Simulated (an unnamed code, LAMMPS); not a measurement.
# How settings change the result for glassy 72SiO2-17Al2O3-6BaO-6ZnO (mol %) (116 atoms), part 2 of 3

One fixed geometry of glassy 72SiO2-17Al2O3-6BaO-6ZnO (mol %) (116 atoms) is solved on a ladder of settings. A setting counts as converged where the r.m.s. difference of forces stays under 1 % of the r.m.s. force.

unnamed code; Kohn-Sham DFT, PBE, PAW (set soft_2), plane waves.

The cell: 26 Si, 12 Al, 2 Ba, 2 Zn and 74 O. The quench rate of 50 K/ps far exceeds what a furnace or splat quench reaches. The starting topology of bonds comes from the classical model. Only the Γ point is sampled in the main run, in a cell whose shortest periodic width is 11 Å. No spin–orbit coupling is included.

So far. Step 4 (R2SCAN+rVV10 (500 eV)): Forces differ from the reference by 111 meV/Å r.m.s., 8.3 % of their size; the pressure by -6.3 GPa and the gap by +0.52 eV. It took 2 min and 10 cycles; the reference's time can't be set against it, since the two runs asked for unlike analyses.

### 5. Functional revPBE

This functional strengthens the gradient correction of exchange, which tends to weaken binding against PBE.

This step: Kohn-Sham DFT, revPBE, PAW (set soft_2), plane waves (unnamed code).

Input file input.yaml:

```yaml
crystal:
  lattice:
    - [11.0867, 0.0, 0.0]
    - [0.0, 11.0867, 0.0]
    - [0.0, 0.0, 11.0867]
  atoms:
    [... the 116 atom lines of step 3 ...]
kpoints:
  mp_grid: { grid: [1, 1, 1] }
hamiltonian:
  xc: revpbe
scf:
  occupations: { method: fixed }
output:
  forces: true
  stress: true
  populations: true
  dos:
    method: { smearing: { sigma: 0.08 } }
    de: 0.1
    projected: { site_lists: { Al: [Al], Ba: [Ba], O: [O], Si: [Si], Zn: [Zn] } }
  eigenvalues: true
```

Run with:

```sh
$ dft run input.yaml --threads 4 --pin off --max-ram 8192MiB --backend cpu --events-out ev --progress --plain --runs-dir out
```

Numbers of over 12 decimals in the logs are rounded to 6 here.

The program printed:

```text
[...]
Crystal: 116 atoms, lattice volume = 1362.721 Å³
Basis set: ecut = 420 eV, 26745 PW (Γ), exchange–correlation on 150×150×150 points (8 copies of the dense FFT grid, shifted against one another)
Bands: 430, of which v1, the nominal top of the filled ones, is band 314 counted from 1 (313 counted from 0)
Symmetry: 1 space group operations
[...]
k-points: 1
[...]
SCF iter   1: F=—  HF=-83821.145758 eV  |F-HF|=—  |Δ(HF+E_count)|=         —  Δρ=3.94e-3  dr2=2.45e-1  ethr=1.77e-3  ⟨swp⟩=5.0  Hψ=1688  notcnv=0  defer=114
[...]
SCF iter   9: F=—  HF=-83821.130474 eV  |F-HF|=—  |Δ(HF+E_count)|=   1.93e-6  Δρ=5.33e-6  dr2=3.13e-7  ethr=1.46e-10  ⟨swp⟩=2.0  Hψ=633  notcnv=0  defer=111
SCF iter  10: F=-83821.130474 eV  HF=-83821.130474 eV  |F-HF|=3.52e-8  |Δ(HF+E_count)|=   7.55e-8  Δρ=1.35e-6  dr2=2.45e-8  ethr=1.59e-11  ⟨swp⟩=17.0  Hψ=3330  notcnv=0
SCF 1 converged in 10 iterations: F = -83821.130474 eV  dr2 = 2.45e-8
[...]
SCF converged after 10 iterations
Free energy (F): -83821.130474 eV
[...]
Internal energy: -83821.130474 eV  (E = F + TS)
E sigma→0 (E₀):  -83821.130474 eV
Fermi energy:    5.355192 eV
[...]
Σ components = -83821.130474   (vs F -83821.130474, Δ=0.00e0)
--- Forces (eV/Å), atoms counted from 1 ---
  atom   1  Si     0.10598941    -1.02234199     0.38944896
  atom   2  Si     0.82016935     2.93210767    -2.31937652
  atom   3  Si     1.37982736    -1.07894661    -0.39704607
  atom   4  Si     1.65629464    -1.38574684    -0.72951226
[...]
atom 116  O     -1.04646652     0.19262812    -0.71725204
  max |Σ_I F_I| component: 2.52e-4 eV/Å
--- Stress (GPa, compression-positive) ---
       15.227687       1.514833      -2.329375
        1.514831      11.337349       1.317246
       -2.329384       1.317246      16.426741
  P = ⅓ Tr σ = 14.3306 GPa (143.306 kbar)
--- Band table (eV) ---
[...]
--- Löwdin populations: 116 sites ---
  site symbol       q [e]
     0     Si      2.2546
     1     Si      2.2210
     2     Si      2.2302
[...]
115      O      6.7983
  spilling = 0.011903 (of n_electrons = 628.000000)
```

Wall time 14 s (4 threads of Intel Xeon Platinum 8559C (Emerald Rapids), shared host); peak memory 2.2 GiB; 52 s of CPU time.

Forces differ from the reference by 41 meV/Å r.m.s., 3.1 % of their size; the pressure by +3.0 GPa and the gap by +0.12 eV.

### 6. K-mesh 2×2×2

A denser mesh tests the sampling of the Brillouin zone.

This step: Kohn-Sham DFT, PBE, PAW (set soft_2), plane waves (unnamed code).

input.yaml, the sections that differ from step 5:

```yaml
kpoints:
  mp_grid: { grid: [2, 2, 2] }
hamiltonian:
  xc: pbe
output:
  forces: true
  stress: true
  populations: true
  dos:
    method: { smearing: { sigma: 0.15 } }
    de: 0.1
    projected: { site_lists: { Al: [Al], Ba: [Ba], O: [O], Si: [Si], Zn: [Zn] } }
  eigenvalues: true
# crystal, scf: as in step 5
```

The program printed:

```text
[...]
Crystal: 116 atoms, lattice volume = 1362.721 Å³
Basis set: ecut = 420 eV, 26745 PW (Γ), exchange–correlation on 150×150×150 points (8 copies of the dense FFT grid, shifted against one another)
Bands: 430, of which v1, the nominal top of the filled ones, is band 314 counted from 1 (313 counted from 0)
Symmetry: 1 space group operations
[...]
k-points: 8
[...]
SCF iter   1: F=—  HF=-83625.818493 eV  |F-HF|=—  |Δ(HF+E_count)|=         —  Δρ=2.45e-3  dr2=1.13e-1  ethr=1.77e-3  ⟨swp⟩=4.9  Hψ=13495  notcnv=0  defer=907
[...]
SCF iter   8: F=—  HF=-83625.815293 eV  |F-HF|=—  |Δ(HF+E_count)|=   1.53e-6  Δρ=6.92e-6  dr2=5.39e-7  ethr=3.88e-10  ⟨swp⟩=2.0  Hψ=5065  notcnv=0  defer=876
SCF iter   9: F=-83625.815293 eV  HF=-83625.815293 eV  |F-HF|=1.43e-8  |Δ(HF+E_count)|=   3.44e-7  Δρ=2.46e-6  dr2=7.81e-8  ethr=1.59e-11  ⟨swp⟩=16.9  Hψ=27574  notcnv=0
SCF 1 converged in 9 iterations: F = -83625.815293 eV  dr2 = 7.81e-8
[...]
SCF converged after 9 iterations
Free energy (F): -83625.815293 eV
[...]
Internal energy: -83625.815293 eV  (E = F + TS)
E sigma→0 (E₀):  -83625.815293 eV
Fermi energy:    5.225567 eV
[...]
Σ components = -83625.815293   (vs F -83625.815293, Δ=0.00e0)
--- Forces (eV/Å), atoms counted from 1 ---
  atom   1  Si     0.07930863    -1.01440027     0.37803767
  atom   2  Si     0.80438419     2.89642547    -2.29943522
  atom   3  Si     1.36030783    -1.06777849    -0.39607187
  atom   4  Si     1.64098017    -1.37675436    -0.70707544
[...]
atom 116  O     -1.01792500     0.17932276    -0.72416727
  max |Σ_I F_I| component: 2.47e-4 eV/Å
--- Stress (GPa, compression-positive) ---
       12.292863       1.507275      -2.295755
        1.507274       8.426690       1.320653
       -2.295763       1.320653      13.423337
  P = ⅓ Tr σ = 11.3810 GPa (113.810 kbar)
--- Band table (eV; the first three rows and the last of 8) ---
[...]
--- Löwdin populations: 116 sites ---
  site symbol       q [e]
     0     Si      2.2684
     1     Si      2.2345
     2     Si      2.2424
[...]
115      O      6.7902
  spilling = 0.011943 (of n_electrons = 628.000000)
```

Elapsed: 1.9 min, on 4 threads; peak memory 6.7 GiB; 7.4 min of CPU time.

The program notes that it cut back its work space to fit the memory limit.

Forces differ from the reference by 2.7 meV/Å r.m.s., 0.21 % of their size, well within a tolerance of 1 %; the energy by -0.39 meV/atom. It took 1.9 min and 9 cycles; the reference's time can't be set against it, since the two runs asked for unlike analyses.

### 7. Cutoff 350 eV

The basis is cut, and this run measures the price in accuracy. It goes from 420 to 350 eV.

input.yaml, the sections that differ from step 6:

```yaml
kpoints:
  mp_grid: { grid: [1, 1, 1] }
output:
  forces: true
  stress: true
  populations: intrinsic
  dos:
    method: { smearing: { sigma: 0.15 } }
    de: 0.1
    projected: { site_lists: { Al: [Al], Ba: [Ba], O: [O], Si: [Si], Zn: [Zn] } }
  eigenvalues: true
basis:
  ecutwfc: "350 eV"
# crystal, hamiltonian, scf: as in step 6
```

The program printed:

```text
Warning: basis.ecutwfc = 350 eV is below the records' recommended 420 eV, and the density's cutoff is lower with it unless basis.ecutrho_ratio is high enough to keep the records' density cutoff: compare with a run at a higher cutoff
[...]
Crystal: 116 atoms, lattice volume = 1362.721 Å³
Basis set: ecut = 350 eV, 20341 PW (Γ), exchange–correlation on 144×144×144 points (8 copies of the dense FFT grid, shifted against one another)
Bands: 430, of which v1, the nominal top of the filled ones, is band 314 counted from 1 (313 counted from 0)
Symmetry: 1 space group operations
[...]
k-points: 1
[...]
SCF iter   1: F=—  HF=-83619.453150 eV  |F-HF|=—  |Δ(HF+E_count)|=         —  Δρ=5.83e-3  dr2=1.78e-1  ethr=1.77e-3  ⟨swp⟩=5.0  Hψ=1653  notcnv=0  defer=113
[...]
SCF iter   9: F=—  HF=-83619.499270 eV  |F-HF|=—  |Δ(HF+E_count)|=   2.38e-7  Δρ=3.33e-6  dr2=1.16e-7  ethr=1.16e-10  ⟨swp⟩=2.0  Hψ=563  notcnv=0  defer=110
SCF iter  10: F=-83619.499270 eV  HF=-83619.499270 eV  |F-HF|=1.44e-8  |Δ(HF+E_count)|=   1.07e-8  Δρ=1.19e-6  dr2=1.61e-8  ethr=1.59e-11  ⟨swp⟩=19.0  Hψ=3161  notcnv=0
SCF 1 converged in 10 iterations: F = -83619.499270 eV  dr2 = 1.61e-8
[...]
SCF converged after 10 iterations
Free energy (F): -83619.499270 eV
[...]
Internal energy: -83619.499270 eV  (E = F + TS)
E sigma→0 (E₀):  -83619.499270 eV
Fermi energy:    5.223044 eV
[...]
Σ components = -83619.499270   (vs F -83619.499270, Δ=0.00e0)
--- Forces (eV/Å), atoms counted from 1 ---
  atom   1  Si     0.07966247    -1.01623402     0.38114326
  atom   2  Si     0.80618658     2.91122466    -2.30714025
  atom   3  Si     1.37465893    -1.07633134    -0.39069263
  atom   4  Si     1.64045631    -1.38596848    -0.71378845
[...]
atom 116  O     -1.01941641     0.16005971    -0.72715761
  max |Σ_I F_I| component: 3.03e-4 eV/Å
--- Stress (GPa, compression-positive) ---
       12.199912       1.502105      -2.299907
        1.502104       8.313621       1.316508
       -2.299916       1.316507      13.326625
  P = ⅓ Tr σ = 11.2801 GPa (112.801 kbar)
--- Band table (eV) ---
[...]
--- intrinsic populations: 116 sites ---
  site symbol       q [e]
     0     Si      2.2782
     1     Si      2.2464
     2     Si      2.2515
[...]
115      O      6.8893
  spilling = 0.000000 (of n_electrons = 628.000000)
```

Wall time 10 s (4 threads); peak memory 1.9 GiB; 39 s of CPU time.

The program notes that the cutoff lies under the one recommended for these potentials.

Forces differ from the reference by 9.9 meV/Å r.m.s., 0.75 % of their size, within a tolerance of 1 %; the energy by +54 meV/atom, the pressure by -0.094 GPa and the gap by -0.0076 eV.

### 8. Support functions medium

The cell is solved in localised support functions. Besides, the program derives a nominal cutoff of 464 eV for this run, against the reference's 420.

This step: Kohn-Sham DFT, PBE, PAW (set soft_2), localised support functions (medium) (unnamed code).

input.yaml, the sections that differ from step 7:

```yaml
scf:
  occupations: { method: fixed }
  eigensolver: { kind: { support_functions: { accuracy: medium } } }
  max_iter: 150
output:
  forces: true
  stress: true
  populations: true
  dos:
    method: { smearing: { sigma: 0.1 } }
    de: 0.1
    projected: { site_lists: { Al: [Al], Ba: [Ba], O: [O], Si: [Si], Zn: [Zn] } }
  eigenvalues: true
# crystal, kpoints, hamiltonian: as in step 7
# basis: removed
```

The program printed:

```text
Warning: scf.eigensolver.kind.support_functions: disabling space-group detection — the functions' gradient is summed over unrotated k-points, so no spatial operation reduces the k-mesh or symmetrises the density; time reversal is kept, so that k and −k are solved as one point where they differ and the mesh holds both, and exact exchange and, on two spinor components, a DFT+U term hold to it where the run has them: [...]
Warning: basis.ecutwfc = 464 eV, auto-derived: no grid that the accuracy of the support functions lays serves the files at the lower one that their records recommend; a deck with other species or settings can derive another value
settings of this run that can trade accuracy for cost: scf.eigensolver.kind.support_functions [...]
[...]
Crystal: 116 atoms, lattice volume = 1362.721 Å³
Basis set: ecut = 464 eV, 31103 PW (Γ), exchange–correlation on 180×180×180 points (8 copies of the dense FFT grid, shifted against one another)
Bands: 377, of which v1, the nominal top of the filled ones, is band 314 counted from 1 (313 counted from 0)
Symmetry: 1 space group operations
k-points: 1
[...]
SCF iter   1: F=—  HF=-83615.678873 eV  |F-HF|=—  |Δ(HF+E_count)|=         —  Δρ=1.28e-1  dr2=2.19e2  ethr=1.00e-1
[...]
SCF iter  22: F=—  HF=-83626.285746 eV  |F-HF|=—  |Δ(HF+E_count)|=   1.65e-3  Δρ=1.62e-6  dr2=5.08e-8  ethr=2.35e-11  κ⁻¹=4.4e-4(r=7)
SCF iter  23: F=-83626.287226 eV  HF=-83626.287226 eV  |F-HF|=6.02e-9  |Δ(HF+E_count)|=   1.48e-3  Δρ=1.45e-6  dr2=1.96e-8  ethr=8.09e-12
SCF 1 converged in 23 iterations: F = -83626.321305 eV  dr2 = 1.96e-8
[...]
output.dos: on the support functions the solved levels are converged up to 7.627 eV from the Fermi level, so that the curves end at 7.027 eV, below the run's highest bands: a larger scf.n_extra_bands or scf.max_iter (beside forces or a stress its default or more) can extend them
SCF converged after 23 iterations
Stability not checked: this state was not tested for a lower state beside it, because the mixer in use, unlike msr1, does not test its closes by its own steps (another_mixer; see scf.mixing.algorithm and scf.lower_state_search)
Free energy (F): -83626.321305 eV
[...]
Internal energy: -83626.321305 eV  (E = F + TS)
E sigma→0 (E₀):  -83626.321305 eV
Fermi energy:    5.224040 eV
[...]
Σ components = -83626.321305   (vs F -83626.321305, Δ=0.00e0)
--- Forces (eV/Å), atoms counted from 1 ---
  atom   1  Si     0.08727311    -1.01916303     0.38108719
  atom   2  Si     0.81033590     2.90104515    -2.30701007
  atom   3  Si     1.35970513    -1.07016293    -0.39051488
  atom   4  Si     1.64258685    -1.37663774    -0.70557155
[...]
atom 116  O     -1.01898059     0.18089571    -0.72415213
  max |Σ_I F_I| component: 3.21e-3 eV/Å
--- Stress (GPa, compression-positive) ---
       12.288496       1.506598      -2.297279
        1.506597       8.424365       1.323609
       -2.297286       1.323609      13.419464
  P = ⅓ Tr σ = 11.3774 GPa (113.774 kbar)
--- Band table (eV) ---
[...]
--- Löwdin populations: 116 sites ---
  site symbol       q [e]
     0     Si      2.2686
     1     Si      2.2353
     2     Si      2.2427
[...]
115      O      6.7898
  spilling = 0.011982 (of n_electrons = 628.000000)
[...]
```

The job ended after 3.7 min (4 threads; peak memory 4.7 GiB; 14 min of CPU time).

The program notes that the band table was not solved further than the SCF left it and it switched symmetry off.

Keys that differ from the reference: support_functions.accuracy = "medium" and scf.max_iter = 150.

Forces differ from the reference by 0.77 meV/Å r.m.s., 0.058 % of their size, well within a tolerance of 1 %; the energy by -4.8 meV/atom. It took 3.7 min and 23 cycles; the reference's time can't be set against it, since the two runs asked for unlike analyses.

### 9. Functional r2SCAN (500 eV)

The meta-GGA r2SCAN uses the kinetic energy density as well as the density and its gradient. Besides, the cutoff goes from 420 to 500 eV.

This step: Kohn-Sham DFT, r2SCAN, PAW (set soft_2), plane waves (unnamed code).

input.yaml, as its differences from that of step 8:

```diff
@@ -10,7 +10,5 @@
 hamiltonian:
-  xc: pbe
+  xc: r2scan
 scf:
   occupations: { method: fixed }
-  eigensolver: { kind: { support_functions: { accuracy: medium } } }
-  max_iter: 150
 output:
```

The program printed:

```text
[...]
Crystal: 116 atoms, lattice volume = 1362.721 Å³
Basis set: ecut = 500 eV, 34505 PW (Γ), exchange–correlation on 324×324×324 points (64 copies of the dense FFT grid, shifted against one another)
Bands: 430, of which v1, the nominal top of the filled ones, is band 314 counted from 1 (313 counted from 0)
Symmetry: 1 space group operations
[...]
k-points: 1
[...]
SCF iter   1: F=—  HF=-83892.211680 eV  |F-HF|=—  |Δ(HF+E_count)|=         —  Δρ=8.81e-3  dr2=1.03e0  dr2_τ=9.68e0  ethr=1.77e-3  ⟨swp⟩=5.0  Hψ=1675  notcnv=0  defer=114
[...]
SCF iter   9: F=—  HF=-83895.571046 eV  |F-HF|=—  |Δ(HF+E_count)|=   3.15e-7  Δρ=3.69e-6  dr2=1.74e-7  dr2_τ=9.18e-9  ethr=2.59e-10  ⟨swp⟩=2.0  Hψ=572  notcnv=0  defer=110
SCF iter  10: F=-83895.571046 eV  HF=-83895.571046 eV  |F-HF|=1.13e-8  |Δ(HF+E_count)|=   8.27e-9  Δρ=1.87e-6  dr2=3.64e-8  dr2_τ=4.62e-9  ethr=1.59e-11  ⟨swp⟩=20.0  Hψ=3291  notcnv=0
SCF 1 converged in 10 iterations: F = -83895.571046 eV  dr2 = 3.64e-8
[...]
SCF converged after 10 iterations
Free energy (F): -83895.571046 eV
[...]
Internal energy: -83895.571046 eV  (E = F + TS)
E sigma→0 (E₀):  -83895.571046 eV
Fermi energy:    4.826949 eV
[...]
Σ components = -83895.571046   (vs F -83895.571046, Δ=0.00e0)
--- Forces (eV/Å), atoms counted from 1 ---
  atom   1  Si    -0.02909522    -1.14475107     0.33531965
  atom   2  Si     0.80656937     2.92858409    -2.43351835
  atom   3  Si     1.36865927    -1.06210058    -0.27517787
  atom   4  Si     1.68579743    -1.35559435    -0.59663506
[...]
atom 116  O     -0.95373337     0.17108320    -0.76303701
  max |Σ_I F_I| component: 5.33e-4 eV/Å
--- Stress (GPa, compression-positive) ---
        6.867859       1.456708      -2.356089
        1.456730       2.977659       1.421139
       -2.356065       1.421145       7.829543
  P = ⅓ Tr σ = 5.8917 GPa (58.917 kbar)
--- Band table (eV) ---
[...]
--- Löwdin populations: 116 sites ---
  site symbol       q [e]
     0     Si      2.1989
     1     Si      2.1667
     2     Si      2.1772
[...]
115      O      6.8254
  spilling = 0.011935 (of n_electrons = 628.000000)
```

Run time: 31 s. Hardware: 4 threads; peak memory 4.1 GiB.

Forces differ from the reference by 125 meV/Å r.m.s., 9.4 % of their size; the pressure by -5.5 GPa and the gap by +0.58 eV. It took 31 s and 10 cycles; the reference's time can't be set against it, since the two runs asked for unlike analyses.

### 10. All settings compared

Each row is set against the plane-wave reference (Kohn-Sham DFT, PBE, PAW (set soft_2), plane waves; r.m.s. force component 1.33 eV/Å). Energies are set beside the reference only for runs with its functional, potentials and electron count. The program adds a Pulay correction for the finite basis to its stress, so pressure follows the cutoff otherwise than in a code without one. Times are for 4 threads of Intel Xeon Platinum 8559C (Emerald Rapids), shared host. The reference's time includes ELF and grids, which some other runs skip.

| run | Δ force, r.m.s. (meV/Å) | share of r.m.s. force (%) | Δ energy (meV/atom) | Δ pressure (GPa) | Δ gap (eV) | cycles | time | host memory (GiB) |
| --- | --- | --- | --- | --- | --- | --- | --- | --- |
| reference | - | - | - | - | - | 9 | 16 s | 2.2 |
| r2SCAN+rVV10 (500 eV) | 111 | 8.35 | - | -6.33 | 0.515 | 10 | 2 min | 5.5 |
| functional revPBE | 41.3 | 3.11 | - | 2.96 | 0.125 | 10 | 14 s | 2.2 |
| k-mesh 2×2×2 | 2.75 | 0.207 | -0.395 | 0.0073 | -0.0019 | 9 | 1.9 min | 6.7 |
| cutoff 350 eV | 9.90 | 0.745 | 54.1 | -0.0936 | -0.0076 | 10 | 10 s | 1.9 |
| support functions medium | 0.77 | 0.0579 | -4.76 | 0.0038 | 4.0e-4 | 23 | 3.7 min | 4.7 |
| functional r2SCAN (500 eV) | 125 | 9.38 | - | -5.48 | 0.585 | 10 | 31 s | 4.1 |

(Part 2 of 3 ends here.)

[Logs are printed without paths, hosts, clocks, repeated set-up lines and the standing remarks that a program may print on its own settings, such as how far it seeks lower states.]

[Hosts, paths, dates, database ids (printed as entryN), source tags and the programs' standing remarks are cut or masked in the printed files.]
